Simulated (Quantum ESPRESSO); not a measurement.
# Band extrema and thermoelectric coefficients of Ba2SO (invented, CuAu-ordered zincblende type), part 5 of 6

How do electrons and holes move in Ba2SO (invented, CuAu-ordered zincblende type)? Find the band edges, their curvature and the transport coefficients against doping.

Quantum ESPRESSO 7.5; DFT PBE, scalar-relativistic, plane waves, GBRV ultrasoft pseudopotentials.

So far, gap on the ground-state mesh (eV): step 2 (a first look on a coarse mesh) 1.67; step 3 (relaxing the structure) 2.15. The relaxed cell has a = 4.584, c = 6.472 Å (conventional setting).

### Step 6. Bands along a path

The levels are followed along a path through the zone.

A path through the symmetry points, for the eye.

bands.in reads:

```
&control
  verbosity = 'high'
   calculation = 'bands'
   prefix = 'x'
   outdir = './tmp'
   pseudo_dir = './pseudo'
/
&system
  nbnd = 26
   ibrav = 0
   nat = 4
   ntyp = 3
   ecutwfc = 45.0
   ecutrho = 270.0
   occupations = 'fixed'
/
&electrons
  diago_full_acc = .true.
  diago_thr_init = 1.0d-9
   conv_thr = 1.0d-12
   mixing_beta = 0.7
   electron_maxstep = 100
/
ATOMIC_SPECIES
 O      15.9990  O.upf
 S      32.0600  S.upf
 Ba    137.3270  Ba.upf
CELL_PARAMETERS angstrom
     4.584309580    0.000000000    0.000000000
     0.000000000    4.584309580    0.000000000
     0.000000000    0.000000000    6.472043862
ATOMIC_POSITIONS crystal
 O      0.000000000   0.000000000   0.000000000
 S      0.500000000   0.500000000   0.500000000
 Ba     0.000000000   0.500000000   0.201868694
 Ba     0.500000000   0.000000000   0.798131306
K_POINTS crystal
 75
   0.000000000  0.000000000  0.000000000 1
   0.000000000  0.062500000  0.000000000 1
   0.000000000  0.125000000  0.000000000 1
   0.000000000  0.187500000  0.000000000 1
   0.000000000  0.250000000  0.000000000 1
   0.000000000  0.312500000  0.000000000 1
   0.000000000  0.375000000  0.000000000 1
   0.000000000  0.437500000  0.000000000 1
      [... 67 more points cut here ...]
```

The run is started by

```console
> OMP_NUM_THREADS=1 mpirun -n 4 pw.x -nk 4 -in bands.in > bands.out
```

The log of the run:

```text
[banner, memory and clock lines left out]
Program PWSCF v.7.5

     Atomic positions and unit cell read from directory:
     ./tmp/x.save/

     Message from routine setup:
     using ibrav=0 with symmetry is DISCOURAGED, use correct ibrav instead

     G-vector sticks info

     bravais-lattice index     =            0
     lattice parameter (alat)  =       8.6631  a.u.
     unit-cell volume          =     917.8800 (a.u.)^3
     number of atoms/cell      =            4
     number of atomic types    =            3
     number of electrons       =        32.00
     number of Kohn-Sham states=           26
     kinetic-energy cutoff     =      45.0000  Ry
     charge density cutoff     =     270.0000  Ry
     Exchange-correlation= SLA  PW   PBE  PBE
                           (   1   4   3   4   0   0   0)

     celldm(1)=   8.663090  celldm(2)=   0.000000  celldm(3)=   0.000000
     celldm(4)=   0.000000  celldm(5)=   0.000000  celldm(6)=   0.000000

     crystal axes: (cart. coord. in units of alat)
               a(1) = (   1.000000   0.000000   0.000000 )
               a(2) = (   0.000000   1.000000   0.000000 )
               a(3) = (   0.000000   0.000000   1.411782 )

     reciprocal axes: (cart. coord. in units 2 pi/alat)
               b(1) = (  1.000000  0.000000  0.000000 )
               b(2) = (  0.000000  1.000000  0.000000 )
               b(3) = (  0.000000  0.000000  0.708325 )

     PseudoPot. # 1 for O  read from file:
     ./pseudo/O.upf
     Pseudo is Ultrasoft + core correction, Zval =  6.0
     Using radial grid of  737 points,  5 beta functions with:
                l(1) =   0
                l(2) =   0
                l(3) =   1
                l(4) =   1
                l(5) =   2
     Q(r) pseudized with  8 coefficients,  rinner =    0.900   0.900   0.900
                                                       0.900   0.900

     PseudoPot. # 2 for S  read from file:
     ./pseudo/S.upf
     Pseudo is Ultrasoft + core correction, Zval =  6.0
     Using radial grid of  907 points,  6 beta functions with:
                l(1) =   0
                l(2) =   0
                l(3) =   1
                l(4) =   1
                l(5) =   2
                l(6) =   2
     Q(r) pseudized with  8 coefficients,  rinner =    1.300   1.300   1.300
                                                       1.300   1.300

     PseudoPot. # 3 for Ba read from file:
     ./pseudo/Ba.upf
     Pseudo is Ultrasoft + core correction, Zval = 10.0
     Using radial grid of  907 points,  7 beta functions with:
                l(1) =   0
                l(2) =   0
                l(3) =   1
                l(4) =   1
                l(5) =   2
                l(6) =   2
                l(7) =   3
     Q(r) pseudized with  6 coefficients,  rinner =    1.700   1.700   1.700
                                                       1.700   1.700   1.700
                                                       1.700

     atomic species   valence    mass     pseudopotential
     O                 6.00    15.99900     O ( 1.00)
     S                 6.00    32.06000     S ( 1.00)
     Ba               10.00   137.32700     Ba( 1.00)

      8 Sym. Ops. (no inversion) found

   Cartesian axes

     site n.     atom                  positions (alat units)
         1        O      tau(   1) = (   0.0000000   0.0000000   0.0000000  )
         2        S      tau(   2) = (   0.5000000   0.5000000   0.7058908  )
         3        Ba     tau(   3) = (   0.0000000   0.5000000   0.2849945  )
         4        Ba     tau(   4) = (   0.5000000   0.0000000   1.1267871  )

   Crystallographic axes

     site n.     atom                  positions (cryst. coord.)
         1        O      tau(   1) = (  0.0000000  0.0000000  0.0000000  )
         2        S      tau(   2) = (  0.5000000  0.5000000  0.5000000  )
         3        Ba     tau(   3) = (  0.0000000  0.5000000  0.2018687  )
         4        Ba     tau(   4) = (  0.5000000  0.0000000  0.7981313  )

     number of k points=    75
                       cart. coord. in units 2pi/alat
        k(    1) = (   0.0000000   0.0000000   0.0000000), wk =   0.0266667
        k(    2) = (   0.0000000   0.0625000   0.0000000), wk =   0.0266667
        k(    3) = (   0.0000000   0.1250000   0.0000000), wk =   0.0266667
        k(    4) = (   0.0000000   0.1875000   0.0000000), wk =   0.0266667
        k(    5) = (   0.0000000   0.2500000   0.0000000), wk =   0.0266667
        k(    6) = (   0.0000000   0.3125000   0.0000000), wk =   0.0266667
        [...]

                       cryst. coord.
        k(    1) = (   0.0000000   0.0000000   0.0000000), wk =   0.0266667
        k(    2) = (   0.0000000   0.0625000   0.0000000), wk =   0.0266667
        k(    3) = (   0.0000000   0.1250000   0.0000000), wk =   0.0266667
        k(    4) = (   0.0000000   0.1875000   0.0000000), wk =   0.0266667
        k(    5) = (   0.0000000   0.2500000   0.0000000), wk =   0.0266667
        k(    6) = (   0.0000000   0.3125000   0.0000000), wk =   0.0266667
        [...]

     Dense  grid:    68759 G-vectors     FFT dimensions: (  45,  45,  64)

     Smooth grid:    37465 G-vectors     FFT dimensions: (  40,  40,  54)

     Dynamical RAM for                 wfc:       1.86 MB

     Dynamical RAM for     wfc (w. buffer):       1.86 MB

     Dynamical RAM for           str. fact:       3.15 MB

     Dynamical RAM for           local pot:       0.00 MB

     Dynamical RAM for          nlocal pot:       5.78 MB

     Dynamical RAM for                qrad:       7.39 MB

     Dynamical RAM for          rho,v,vnew:       6.11 MB

     Dynamical RAM for           G-vectors:       4.22 MB

     Dynamical RAM for          h,s,v(r/c):       0.12 MB

     Dynamical RAM for          <psi|beta>:       0.03 MB

     Dynamical RAM for                 psi:       3.71 MB

     Dynamical RAM for                hpsi:       3.71 MB

     Dynamical RAM for                spsi:       3.71 MB

     Dynamical RAM for      wfcinit/wfcrot:       3.73 MB

     Dynamical RAM for           addusdens:      93.64 MB

     Check: negative core charge=   -0.000001

     The potential is recalculated from file :
     ./tmp/x.save/charge-density

     negative rho (up, down):  1.697E-01 0.000E+00
     Starting wfcs are   34 randomized atomic wfcs

     Band Structure Calculation
     Davidson diagonalization with overlap

     Computing kpt #:     1  of    19 on this pool

     Computing kpt #:     2  of    19 on this pool

     Computing kpt #:     3  of    19 on this pool

     Computing kpt #:     4  of    19 on this pool

     Computing kpt #:     5  of    19 on this pool

     Computing kpt #:     6  of    19 on this pool

     Computing kpt #:     7  of    19 on this pool

     Computing kpt #:     8  of    19 on this pool

     Computing kpt #:     9  of    19 on this pool

     Computing kpt #:    10  of    19 on this pool

     Computing kpt #:    11  of    19 on this pool

     Computing kpt #:    12  of    19 on this pool

     Computing kpt #:    13  of    19 on this pool

     Computing kpt #:    14  of    19 on this pool

     Computing kpt #:    15  of    19 on this pool

     Computing kpt #:    16  of    19 on this pool

     Computing kpt #:    17  of    19 on this pool

     Computing kpt #:    18  of    19 on this pool

     Computing kpt #:    19  of    19 on this pool

     ethr =  1.00E-09,  avg # of iterations = 40.5

     End of band structure calculation

          k = 0.0000 0.0000 0.0000 (  4679 PWs)   bands (ev):

   -21.2474 -21.1472 -10.3601  -6.9374  -6.6232  -6.6232  -6.3317  -6.2447
    -6.2447  -4.7370   3.3436   3.6635   3.7282   3.7282   4.5945   4.5945
     6.7990   8.0315   8.9186  10.1557  10.7227  10.7227  10.8981  11.6392
    11.9095  12.3918

          k = 0.0000 0.0625 0.0000 (  4675 PWs)   bands (ev):

   -21.2459 -21.1476 -10.3678  -6.9482  -6.6394  -6.6202  -6.3332  -6.2462
    -6.2250  -4.7274   3.3504   3.6732   3.7331   3.7333   4.5755   4.5839
     6.8547   8.0548   8.9104  10.0188  10.7587  10.8100  10.8889  11.6663
    11.9315  12.3343

          k = 0.0000 0.1250 0.0000 (  4675 PWs)   bands (ev):

   -21.2413 -21.1486 -10.3896  -6.9774  -6.6807  -6.6115  -6.3364  -6.2505
    -6.1750  -4.7017   3.3663   3.7015   3.7484   3.7533   4.5244   4.5532
     6.9998   8.1327   8.9046   9.7674  10.7661  10.8789  10.9379  11.7422
    12.0389  12.2055

          k = 0.0000 0.1875 0.0000 (  4657 PWs)   bands (ev):

   -21.2340 -21.1505 -10.4220  -7.0200  -6.7293  -6.5981  -6.3424  -6.2576
    -6.1099  -4.6679   3.3854   3.7453   3.7724   3.7960   4.4521   4.5060
     7.1838   8.2885   8.9322   9.5197  10.6616  10.8033  11.0851  11.8362
    12.0722  12.2098

     [... levels at further points cut ...]
          k = 0.5000 0.5000 0.3542 (  4656 PWs)   bands (ev):

   -21.1639 -21.1639 -10.7427  -7.3052  -6.9267  -6.5509  -6.5509  -6.3421
    -5.5348  -4.4887   3.8330   3.8330   3.9884   3.9884   4.2389   4.6526
     7.9915   8.4506   8.5435   8.5435  10.8861  11.2406  11.2406  12.0715
    12.5831  13.1836

     XML data file, pseudopotentials, collected wavefunctions
```

It took 29 s on 4 MPI ranks of Arm Neoverse V2, shared host; peak memory 0.16 GiB.

Electronic bands along the path, in eV, zero at the Fermi or highest occupied level of the dense run; v1 is the highest filled band, c1 the lowest empty one:

```tsv
point	v4	v3	v2	v1	c1	c2	c3	c4
Γ	-0.92	-0.92	-0.06	-0.06	2.15	3.38	4.27	5.50
halfway	-0.85	-0.79	-0.29	-0.20	2.72	3.89	4.35	4.66
X	-0.73	-0.59	-0.57	-0.39	3.34	4.29	4.61	4.75
halfway	-0.66	-0.50	-0.25	-0.17	3.25	4.08	4.18	4.79
M	-0.39	-0.23	-0.23	0.00	3.37	3.71	4.41	4.41
halfway	-0.76	-0.57	-0.35	-0.18	2.98	4.14	4.21	4.43
Γ	-0.92	-0.92	-0.06	-0.06	2.15	3.38	4.27	5.50
halfway	-0.82	-0.82	-0.20	-0.20	2.66	3.45	4.54	5.38
Z	-0.62	-0.62	-0.42	-0.42	3.33	3.79	4.36	4.82
halfway	-0.69	-0.64	-0.52	-0.45	3.52	3.88	4.66	5.41
R	-0.75	-0.62	-0.56	-0.48	3.34	4.80	5.00	5.12
halfway	-0.69	-0.67	-0.49	-0.24	3.23	4.31	4.36	4.39
A	-0.66	-0.66	-0.41	0.00	3.34	3.80	3.89	3.89
halfway	-0.72	-0.65	-0.56	-0.39	3.37	4.32	4.59	4.73
Z	-0.62	-0.62	-0.42	-0.42	3.33	3.79	4.36	4.82
jump to X	-0.73	-0.59	-0.57	-0.39	3.34	4.29	4.61	4.75
halfway	-0.75	-0.59	-0.57	-0.44	3.36	4.65	4.67	4.87
R	-0.75	-0.62	-0.56	-0.48	3.34	4.80	5.00	5.12
jump to M	-0.39	-0.23	-0.23	0.00	3.37	3.71	4.41	4.41
halfway	-0.40	-0.36	-0.36	0.00	3.35	3.75	4.14	4.14
A	-0.66	-0.66	-0.41	0.00	3.34	3.80	3.89	3.89
```

The path shows an indirect gap of 2.15 eV (valence top at A, conduction bottom at Γ). The least direct gap is 2.20 eV.

(Part 5 of 6 ends here.)

[Launcher and loader lines and one remark on files are left out of these logs.]

[Logs are printed without paths, hosts, clocks, repeated set-up lines and the standing remarks that a program may print on its own settings, such as how far it seeks lower states.]

[Hosts, paths, dates, database ids (printed as entryN), source tags and the programs' standing remarks are cut or masked in the printed files.]
